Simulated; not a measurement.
## BaTiO3 (Barioperovskite, Amm2): zone-centre modes under pressure

Aim: how do the optical modes of BaTiO3 (Barioperovskite, Amm2) move with volume?

Main program and level: unnamed code; DFT LDA, scalar-relativistic, plane waves, PAW; PAW set soft_1.

## (1) Starting point

It takes space group Amm2 (No. 38, orthorhombic). Conventional cell: a = 3.986 Å, b = 5.674 Å, c = 5.690 Å, α = 90.00°, β = 90.00°, γ = 90.00°. Nearest to O lie 2 Ti at 2.00 Å and 4 Ba at 2.77 to 2.92 Å. O has 2 Ti at 1.93 to 2.09 Å and 4 Ba at 2.81 to 2.84 Å nearest. Ti has 6 O at 1.93 to 2.09 Å nearest. Nearest to Ba lie 12 O at 2.77 to 2.92 Å. Farther neighbours and most contacts between anions are not listed.

Structure file:

```cif
data_structure
_symmetry_space_group_name_H-M 'P 1'
_symmetry_Int_Tables_number 1
_cell_length_a 3.9855
_cell_length_b 4.0178
_cell_length_c 4.0178
_cell_angle_alpha 89.834
_cell_angle_beta 90.000
_cell_angle_gamma 90.000
_cell_volume 64.34
loop_
_atom_site_label
_atom_site_type_symbol
_atom_site_fract_x
_atom_site_fract_y
_atom_site_fract_z
_atom_site_occupancy
O1 O 0.00000 0.48740 0.48740 1
O2 O 0.50000 0.50524 0.99184 1
O3 O 0.50000 0.99184 0.50524 1
Ti4 Ti 0.50000 0.51240 0.51240 1
Ba5 Ba 0.00000 0.00000 0.00000 1
```

## (2) A rough relaxation first

The start is far from rest, so a relaxation with loose tolerances brings it close first.

Input file input.yaml:

```yaml
crystal:
  lattice:
    - [3.9855, 0.0, 0.0]
    - [0.0, 2.8369, 2.84515]
    - [0.0, -2.8369, 2.84515]
  atoms:
    - { symbol: O, position: [0.0, 0.4874, 0.4874] }
    - { symbol: O, position: [0.5, 0.50524, 0.99184] }
    - { symbol: O, position: [0.5, 0.99184, 0.50524] }
    - { symbol: Ti, position: [0.5, 0.5124, 0.5124] }
    - { symbol: Ba, position: [0.0, 0.0, 0.0] }
kpoints:
  mp_grid: { grid: [6, 6, 6] }
hamiltonian:
  xc: lda
  pseudopotentials: { kind: paw, paw: { folder: soft_1 }, xc_functional: pbe }
scf:
  occupations: { method: gaussian, width: 0.1 }
output:
  forces: true
  stress: true
  eigenvalues: true
relax:
  adjacent_minimum: "off"
  f_tol: 0.05
  max_steps: 80
  cell: { stress_tol: 0.5 }
```

Run with:

```bash
$ dft run input.yaml --threads 4 --pin off --max-ram 16384MiB --backend cpu --events-out ev --progress --plain --runs-dir out
```

Numbers of over 12 decimals in the logs are rounded to 6 here.

What it wrote:

```text
The last accepted step is kept in <dir> (removed where the run ends without a failure and the disk answers)
Engine: dft, aarch64-unknown-linux-gnu
Pseudopotentials: kind: paw
Pseudopotential: O, paw, valence charge 6, recommended cutoff 420 eV (normal), soft_1/O.paw
Pseudopotential: Ti, paw, valence charge 12, recommended cutoff 420 eV (normal), soft_1/Ti.paw
[...]
cell:  # Å, volume = 61.4738 Å³
    - [3.922116, 6.663291191163512e-18, 0]
    - [4.742965946609388e-18, 2.796575, 2.802291]
    - [-4.742965946609413e-18, -2.796575, 2.802291]
  atoms:
    - { symbol: O, position: [0, 0.493702, 0.493702] }
    - { symbol: O, position: [0.5, 0.493814, 0.988508] }
    - { symbol: O, position: [0.5, 0.988508, 0.493814] }
    - { symbol: Ti, position: [0.5, 0.515646, 0.515646] }
    - { symbol: Ba, position: [0, 0.00521012, 0.00521012] }
[key lines of the parts left out:]
SCF converged after 6 iterations
Free energy (F): -9904.639949 eV
Fermi energy:    11.517328 eV
P = ⅓ Tr σ = -0.1874 GPa (-1.874 kbar)
```

Wall time 20 s (4 threads of Arm Neoverse V1, shared host); peak memory 0.46 GiB; 78 s of CPU time.

Relaxation path:

```csv
step,energy less that of the first step (eV),largest force component (eV/Å),pressure (GPa),volume (Å³)
1,0.0000,0.3166,-8.62,64.34
2,-0.0979,0.3951,1.17,60.94
3,-0.1055,0.2112,0.60,61.04
4,-0.1100,0.0758,-0.14,61.31
5,-0.1104,0.0763,0.00,61.28
6,-0.1107,0.0678,-0.11,61.36
7,-0.1110,0.0190,0.01,61.47
8*,-0.1032,0.0195,-0.19,61.47
```

Relaxation steps marked * repeat the geometry before them on a plane-wave basis chosen anew for their cell, so energy and pressure can jump there.

The run keeps the 4 symmetry operations that it works with, so distortions that break them were not tested.

```csv
"conventional cell, symmetrised",before,after,change
a (Å),3.986,3.922,-1.6 %
b (Å),5.674,5.593,-1.4 %
c (Å),5.690,5.605,-1.5 %
volume (Å³/atom),12.87,12.29,-4.5 %
```

The atoms that moved most (Å, as changes of fractional coordinates times the final cell):

```csv
atom,dx,dy,dz,length
O2,0.000,-0.023,-0.041,0.047
O3,0.000,0.023,-0.041,0.047
O1,0.000,0.000,0.035,0.035
Ba5,0.000,0.000,0.029,0.029
Ti4,0.000,0.000,0.018,0.018
```

Final coordinates:

```cif
data_structure
_symmetry_space_group_name_H-M 'P 1'
_symmetry_Int_Tables_number 1
_cell_length_a 3.9221
_cell_length_b 3.9590
_cell_length_c 3.9590
_cell_angle_alpha 89.883
_cell_angle_beta 90.000
_cell_angle_gamma 90.000
_cell_volume 61.47
loop_
_atom_site_label
_atom_site_type_symbol
_atom_site_fract_x
_atom_site_fract_y
_atom_site_fract_z
_atom_site_occupancy
O1 O 0.00000 0.49370 0.49370 1
O2 O 0.50000 0.49381 0.98851 1
O3 O 0.50000 0.98851 0.49381 1
Ti4 Ti 0.50000 0.51565 0.51565 1
Ba5 Ba 0.00000 0.00521 0.00521 1
```

This step gave:

- pressure: -0.1874 GPa
- gap on the k-mesh: 2.045 eV
- volume per atom: 12.29 Å³

In this step the volume went from 12.87 to 12.29 Å³/atom.

## (3) Bringing the structure to rest

The cell and atoms are relaxed, since residual forces and stress would shift the frequencies.

Input file input.yaml:

```yaml
crystal:
  lattice:
    - [3.9221160917, 0.0, 0.0]
    - [0.0, 2.7965753228, 2.8022910277]
    - [0.0, -2.7965753228, 2.8022910277]
  atoms:
    - { symbol: O, position: [0.0, 0.4937021723, 0.4937021723] }
    - { symbol: O, position: [0.5, 0.4938144928, 0.9885076548] }
    - { symbol: O, position: [0.5, 0.9885076548, 0.4938144928] }
    - { symbol: Ti, position: [0.5, 0.5156455582, 0.5156455582] }
    - { symbol: Ba, position: [0.0, 0.0052101218, 0.0052101218] }
kpoints:
  mp_grid: { grid: [8, 8, 8] }
hamiltonian:
  xc: lda
  pseudopotentials: { kind: paw, paw: { folder: soft_1 }, xc_functional: pbe }
scf:
  occupations: { method: gaussian, width: 0.02 }
output:
  forces: true
  stress: true
  eigenvalues: true
relax:
  adjacent_minimum: "off"
  f_tol: 0.005
  max_steps: 80
  cell: { stress_tol: 0.05 }
```

What it wrote:

```text
[...]
Crystal: 5 atoms, lattice volume = 61.474 Å³
Basis set: ecut = 420 eV, 1213 PW (Γ)
Bands: 25, of which v1, the nominal top of the filled ones, is band 20 counted from 1 (19 counted from 0)
Symmetry: 4 space group operations
[...]
k-points: 105 of 512 (time reversal used)
[...]
cell:  # Å, volume = 61.3830 Å³
    - [3.924029, 0.0, 0.0]
    - [0.0, 2.794421, 2.798942]
    - [0.0, -2.794421, 2.798942]
  atoms:
    - { symbol: O, position: [0, 0.493343, 0.493343] }
    - { symbol: O, position: [0.5, 0.494508, 0.988937] }
    - { symbol: O, position: [0.5, 0.988937, 0.494508] }
    - { symbol: Ti, position: [0.5, 0.515040, 0.515040] }
    - { symbol: Ba, position: [0, 0.00505343, 0.00505343] }
[key lines of the parts left out:]
SCF converged after 8 iterations
Free energy (F): -9904.640026 eV
Fermi energy:    11.531059 eV
P = ⅓ Tr σ = -0.0196 GPa (-0.196 kbar)
```

The job ended after 36 s (4 threads; peak memory 0.52 GiB; 2.3 min of CPU time).

The steps of the relaxation:

```csv
step,energy less that of the first step (eV),largest force component (eV/Å),pressure (GPa),volume (Å³)
1,0.0000,0.0181,-0.19,61.47
2,-0.0003,0.0090,0.02,61.41
3,-0.0004,0.0167,0.04,61.40
4,-0.0004,0.0109,0.00,61.41
5,-0.0004,0.0442,-0.02,61.31
6,-0.0005,0.0020,-0.01,61.38
7*,-0.0001,0.0020,-0.02,61.38
```

Relaxation steps marked * repeat the geometry before them on a plane-wave basis chosen anew for their cell, so energy and pressure can jump there. Relaxation step 5 was tried and not accepted.

The run keeps the 4 symmetry operations that it works with, so distortions that break them were not tested.

```csv
"conventional cell, symmetrised",before,after,change
a (Å),3.922,3.924,+0.0 %
b (Å),5.593,5.589,-0.1 %
c (Å),5.605,5.598,-0.1 %
volume (Å³/atom),12.29,12.28,-0.1 %
```

Final coordinates:

```xyz
5
Lattice="3.9240 0.0000 0.0000 0.0000 2.7944 2.7989 0.0000 -2.7944 2.7989" Properties=species:S:1:pos:R:3 pbc="T T T"
O     0.0000    0.0000    2.7617
O     1.9620   -1.3816    4.1521
O     1.9620    1.3816    4.1521
Ti    1.9620    0.0000    2.8831
Ba    0.0000    0.0000    0.0283
```

This step gave:

```
pressure          : -0.01964 GPa
gap on the k-mesh : 2.031 eV
volume per atom   : 12.28 Å³
```

In this step the volume went from 12.29 to 12.28 Å³/atom.

## (4) Tight relaxation

Phonons need small forces and stress, so the relaxation is finished with tight tolerances on 8×8×8 k points.

input.yaml, the sections that differ from step 3:

```yaml
crystal:
  lattice:
    - [3.9240292155, 0.0, 0.0]
    - [0.0, 2.7944207341, 2.7989419221]
    - [0.0, -2.7944207341, 2.7989419221]
  atoms:
    - { symbol: O, position: [0.0, 0.4933427453, 0.4933427453] }
    - { symbol: O, position: [0.5, 0.4945075415, 0.9889366745] }
    - { symbol: O, position: [0.5, 0.9889366745, 0.4945075415] }
    - { symbol: Ti, position: [0.5, 0.5150396107, 0.5150396107] }
    - { symbol: Ba, position: [0.0, 0.0050534277, 0.0050534277] }
scf:
  occupations: { method: fixed }
relax:
  adjacent_minimum: "off"
  f_tol: 0.001
  max_steps: 60
  cell: { stress_tol: 0.01 }
# kpoints, hamiltonian, output: as in step 3
```

What it wrote:

```text
[...]
Crystal: 5 atoms, lattice volume = 61.383 Å³
Basis set: ecut = 420 eV, 1213 PW (Γ)
Bands: 25, of which v1, the nominal top of the filled ones, is band 20 counted from 1 (19 counted from 0)
Symmetry: 4 space group operations
[...]
k-points: 105 of 512 (time reversal used)
[...]
cell:  # Å, volume = 61.3782 Å³
    - [3.924190, 0, 0]
    - [0, 2.794054, 2.798976]
    - [0, -2.794054, 2.798976]
  atoms:
    - { symbol: O, position: [0, 0.493347, 0.493347] }
    - { symbol: O, position: [0.500000, 0.494483, 0.988917] }
    - { symbol: O, position: [0.500000, 0.988917, 0.494483] }
    - { symbol: Ti, position: [0.500000, 0.515059, 0.515059] }
    - { symbol: Ba, position: [0, 0.00507426, 0.00507426] }
[key lines of the parts left out:]
SCF converged after 5 iterations
Free energy (F): -9904.640022 eV
Fermi energy:    10.516475 eV
P = ⅓ Tr σ = 0.0001 GPa (0.001 kbar)
```

The job ended after 30 s (4 threads; peak memory 0.52 GiB; 2 min of CPU time).

Little changed from the start: no atom moved by 0.005 Å and no cell edge by 0.1 %.

This step gave:

```yaml
pressure: 7.31e-5 GPa
gap_on_the_k_mesh: 2.032 eV
```

The largest force component left is 0.52 meV/Å and the pressure is 0.000 GPa, within the tolerances set. The cell now holds 12.28 Å³/atom.

(Part 1 of 3 ends here.)

[Logs are printed without paths, hosts, clocks, repeated set-up lines and the standing remarks that a program may print on its own settings, such as how far it seeks lower states.]

[Hosts, paths, dates, database ids (printed as entryN), source tags and the programs' standing remarks are cut or masked in the printed files.]
